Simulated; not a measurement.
# Mg3SiO (built on the sites of a database entry of Ca3SnO): phonon inputs changed, part 2 of 2

Aim: a phonon run on Mg3SiO (built on the sites of a database entry of Ca3SnO) at the usual settings, then tests of other inputs against it.

DFT PBE, scalar-relativistic, plane waves, norm-conserving pseudopotentials.

So far, highest frequency on the path or at a solved wavevector (cm⁻¹): step 3 (response at finite wavevector) 471.

The structure was built from a prototype and need not be the compound's stable phase.

## (4) Test: finite displacements in a 3×3×3 supercell

The change under test: finite displacements in a 3×3×3 supercell. Against the base run the input also has a cap on SCF iterations.

input.yaml reads:

```yaml
crystal:
  lattice:
    - [4.2216622333, 0.0, 0.0]
    - [0.0, 4.2216622333, 0.0]
    - [0.0, 0.0, 4.2216622333]
  atoms:
    - { symbol: Mg, position: [0.0, 0.5, 0.5] }
    - { symbol: Mg, position: [0.5, 0.0, 0.5] }
    - { symbol: Mg, position: [0.5, 0.5, 0.0] }
    - { symbol: Si, position: [0.0, 0.0, 0.0] }
    - { symbol: O, position: [0.5, 0.5, 0.5] }
kpoints:
  mp_grid: { grid: [8, 8, 8] }
hamiltonian:
  xc: pbe
  pseudopotentials: { kind: nc }
scf:
  occupations: { method: methfessel_paxton, width: 0.2 }
  max_iter: 90
output:
  eigenvalues: true
phonons:
  method: fd
  supercell: [3, 3, 3]
  temperatures: { t_max: 1000, t_step: 50 }
  qpath:
    path:
      - [[0.0, 0.0, 0.0], [0.0, 0.5, 0.0], [0.5, 0.5, 0.0], [0.0, 0.0, 0.0], [0.5, 0.5, 0.5], [0.0, 0.5, 0.0]]
      - [[0.5, 0.5, 0.5], [0.5, 0.5, 0.0]]
    npoints: 10
```

Started as:

```bash
> dft run input.yaml --threads 8 --pin off --max-ram 14336MiB --backend cpu --events-out ev --progress --plain --runs-dir out
```

Numbers of over 12 decimals in the logs are rounded to 6 here.

Log:

```text
Error: 3 input errors — fix all and re-run
  1. invalid value for `phonons.supercell`: axis 0: the count 3 must divide kpoints.mp_grid.grid dimension 8 — the displaced supercells solve the k-mesh folded onto them, whose points must be the deck's own; the next dimension that the batch's repeats divide is 9
  2. invalid value for `phonons.supercell`: axis 1: the count 3 must divide kpoints.mp_grid.grid dimension 8 — the displaced supercells solve the k-mesh folded onto them, whose points must be the deck's own; the next dimension that the batch's repeats divide is 9
  3. invalid value for `phonons.supercell`: axis 2: the count 3 must divide kpoints.mp_grid.grid dimension 8 — the displaced supercells solve the k-mesh folded onto them, whose points must be the deck's own; the next dimension that the batch's repeats divide is 9
```

Elapsed: 0.03 s, on 8 threads of AMD EPYC 9R14 (Zen 4), shared host; peak memory 0.041 GiB.

The program refused the input before any cycle.

The program's message: “Error: 3 input errors — fix all and re-run
  1. invalid value for `phonons.supercell`: axis 0: the count 3 must divide kpoints.mp_grid.grid dimension 8 — the displaced supercells solve the k-mesh fold …”

The fault put into the input: a supercell that doesn't divide the k mesh.

## (5) Test: SCF threshold 1e-07 eV

The change under test: SCF threshold 1e-07 eV. Left out, the threshold of a response run is 1e-10 eV or tighter, since second derivatives need a tighter ground state than energies do; the typed value is looser. Against the base run the input also has a 2×2×2 q mesh.

input.yaml: that of step 4 with these lines changed.

```diff
@@ -18,3 +18,3 @@
   occupations: { method: methfessel_paxton, width: 0.2 }
-  max_iter: 90
+  convergence: { dr2_threshold: 1.0e-07 }
 output:
@@ -22,4 +22,4 @@
 phonons:
-  method: fd
-  supercell: [3, 3, 3]
+  method: dfpt
+  qmesh: [2, 2, 2]
   temperatures: { t_max: 1000, t_step: 50 }
```

Log:

```text
[...]
Crystal: 5 atoms, lattice volume = 75.240 Å³
Basis set: ecut = 1240 eV, 7441 PW (Γ), exchange–correlation on 100×100×100 points (8 copies of the dense FFT grid, shifted against one another)
Bands: 25, of which v1, the nominal top of the filled ones, is band 20 counted from 1 (19 counted from 0)
Symmetry: 48 space group operations
k-points: 35 of 512
[...]
SCF iter   1: F=—  HF=-5432.413663 eV  |F-HF|=—  |Δ(HF+E_count)|=         —  Δρ=9.41e-2  dr2=7.91e0  ethr=3.10e-3  ⟨swp⟩=6.2  Hψ=4126  notcnv=0
[...]
SCF iter   9: F=-5430.627794 eV  HF=-5430.627794 eV  |F-HF|=2.80e-9  |Δ(HF+E_count)|=   1.72e-8  S|Δr|=    0.00e0  Δρ=2.94e-6  dr2=6.05e-9  ethr=2.50e-10  ⟨swp⟩=14.1  Hψ=6671  notcnv=0
SCF 1 converged in 9 iterations: F = -5430.627794 eV  dr2 = 6.05e-9
[...]
SCF iter   2: F=-5430.627794 eV  HF=-5430.627794 eV  |F-HF|=9.09e-12  |Δ(HF+E_count)|=   2.71e-8  S|Δr|=    0.00e0  Δρ=1.55e-6  dr2=1.49e-9  ethr=1.72e-11  ⟨swp⟩=5.8  Hψ=3275  notcnv=0
SCF 2 converged in 2 iterations: F = -5430.627794 eV  dr2 = 1.49e-9
[...]
SCF converged after 9 iterations
[...]
Free energy (F): -5430.627794 eV
[...]
Internal energy: -5430.628513 eV  (E = F + TS)
E sigma→0 (E₀):  -5430.627974 eV
Entropy (-TS):   0.000719 eV (0.144 meV/atom)
Fermi energy:    8.552312 eV
[...]
--- Band table (eV; the first three rows and the last of 35) ---
  k-point 0: bands = [... 16 lower, 2.3704, 8.0611, 8.0611, 8.0611, 9.1406, 9.1406, 10.1959, 14.2590, ... 1 higher]
  k-point 1: bands = [... 16 lower, 2.3908, 6.9780, 8.0365, 8.0365, 9.2523, 9.7728, 11.0640, 13.7415, ... 1 higher]
  k-point 2: bands = [... 16 lower, 2.4689, 5.6194, 7.9704, 7.9704, 9.5681, 10.4112, 12.9645, 13.0358, ... 1 higher]
  k-point 34: bands = [... 16 lower, 2.0872, 5.1209, 5.1209, 5.1209, 10.2159, 10.2159, 10.2159, 13.0193, ... 1 higher]
[...]
ASR residual: 1.740e-2 → 0.000e0 eV/Å²; symmetrization residual: 2.411e-6 eV/Å²
  ASR residual per site (eV/Å²): 1.74e-2 1.74e-2 1.74e-2 1.58e-3 4.14e-3
[...]
--- Phonons (arbitrary-q DFPT): 4 irreducible q on the 2×2×2 mesh ---
[...]
interpolated dispersion: 62 rows × 15 modes
[...]
```

The job ended after 2.8 min (8 threads; peak memory 2.6 GiB).

This step gave:

| Property | Result |
| --- | --- |
| sum-rule residual before enforcement | 0.01740 eV/Å² |
| highest frequency on the path or at a solved wavevector | 460.6 cm⁻¹ |

Frequencies (cm⁻¹) solved at each irreducible wavevector; negative means imaginary. Frequencies by wavevector, by row:

```csv
q in reciprocal lattice units,star,mode 1,mode 2,mode 3,mode 4,mode 13,mode 14,mode 15
0 0 0,1,0,0,0,162,421.8,421.8,421.8
0 0 -0.5,3,126.3,126.3,171.2,171.2,420.6,420.6,457.3
0 -0.5 -0.5,3,-58.9,70.1,171.3,171.3,368.6,409.7,441.3
-0.5 -0.5 -0.5,1,-52.4,-52.4,-52.4,219.7,380.3,380.3,460.5
```

Patterns of degenerate modes are one choice out of their space. The modes at Γ (shares of kinetic energy by element, %):

```
mode  frequency (cm⁻¹)  symmetry  Mg %  Si %  O %
   1               0.0  acoustic    62    24   14
   2               0.0  acoustic    62    24   14
   3               0.0  acoustic    62    24   14
   4             162.0       T2u   100     0    0
   5             162.0       T2u   100     0    0
   6             162.0       T2u   100     0    0
   7             189.8       T1u    38    59    2
   8             189.8       T1u    38    59    2
   9             189.8       T1u    38    59    2
  10             297.5       T1u    54    15   31
  11             297.5       T1u    54    15   31
  12             297.5       T1u    54    15   31
  13             421.8       T1u    46     1   53
  14             421.8       T1u    46     1   53
  15             421.8       T1u    46     1   53
```

With SCF threshold 1e-07 eV the modes at Γ move by less than 0.1 cm⁻¹.

## (6) Results

| Property | Result |
| --- | --- |
| highest optical mode at the zone centre (no LO-TO term), base | 422 cm⁻¹ |
| lowest optical zone-centre mode, base | 162 cm⁻¹ |
| highest optical mode at the zone centre (no LO-TO term), SCF threshold 1e-07 eV | 422 cm⁻¹ |
| lowest optical zone-centre mode, SCF threshold 1e-07 eV | 162 cm⁻¹ |

What this shows: With finite displacements in a 3×3×3 supercell the run was refused at the start: a supercell that doesn't divide the k mesh. With SCF threshold 1e-07 eV the modes at Γ move by less than 0.1 cm⁻¹. The base run itself has imaginary modes: it ran to its end, but the structure is not a minimum. With no gap, or one that is small against the smearing, the frequencies hang on the k mesh and the smearing, most of all near Kohn anomalies. The starting cell was built on a prototype and not taken from a measurement, so the phase need not exist. These are harmonic frequencies at zero temperature: anharmonic shifts, linewidths and thermal expansion are left out.

[Logs are printed without paths, hosts, clocks, repeated set-up lines and the standing remarks that a program may print on its own settings, such as how far it seeks lower states.]

[Hosts, paths, dates, database ids (printed as entryN), source tags and the programs' standing remarks are cut or masked in the printed files.]
